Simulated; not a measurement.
# Calculated records

Convergence of a linear-scaling basis for 1/2<110> screw dislocation dipole in Si (shuffle set) (120 atoms). The cell holds 120 atoms: 120 Si. Its edges and angles: a = 33.258 Å, b = 18.911 Å, c = 3.840 Å, α = 95.8°, β = 90.0°, γ = 90.0°. It derives from Si (diamond-structure). diamond-structure Si (a = 5.431 A), x, y, z along [11-2], [111], [1-10], 5 x 2 x 1 periods; two opposite 1/2<110> screw dislocations along z, half a cell apart on one glide plane, laid by the isotropic elastic field summed over images, cell tilted by half the Burgers vector; annealed from 200 K for 3 ps and minimised with a classical potential. The calculation used Kohn-Sham DFT, PBE, PAW (set soft_2), plane waves (and 2 further levels or steps), with cutoff 420 eV, 1×1×4 k-mesh, Fermi-Dirac occupations, smearing width 0.05 eV in one of its runs. The free energy per atom is -635.7234 eV/atom. The density is 2.329 g/cm³. The pressure is 1.188 GPa and the r.m.s. force component is 0.09463 eV/Å. The wall time of the 6 DFT runs is 12 min. It took 7 runs, 12 min in all on 4 threads of Intel Xeon Platinum 8259CL at 2.50GHz (Skylake/Cascade Lake), shared host (the runs of this entry). Against plane waves at 420 eV, the forces differ by 0.29 meV/Å (0.31 %) with support functions medium, and by 0.19 meV/Å in the closest run (support functions medium, radius 4.47 Å). Differences between support functions and plane waves include what basis error the plane-wave run still has. The program's warnings: slots ram shed, structure snapped to symmetry and symmetry narrowed by mesh. 6 levels are partly filled, by over 2 % (on the run's k-points): at this level the cell shows no clear gap. Levels of broken or missing bonds inside a gap of the host would look the same. The host structure and its lattice constant were typed by rule, without a check against the phase diagram.

[Hosts, paths, dates, database ids (printed as entryN), source tags and the programs' standing remarks are cut or masked in the printed files.]
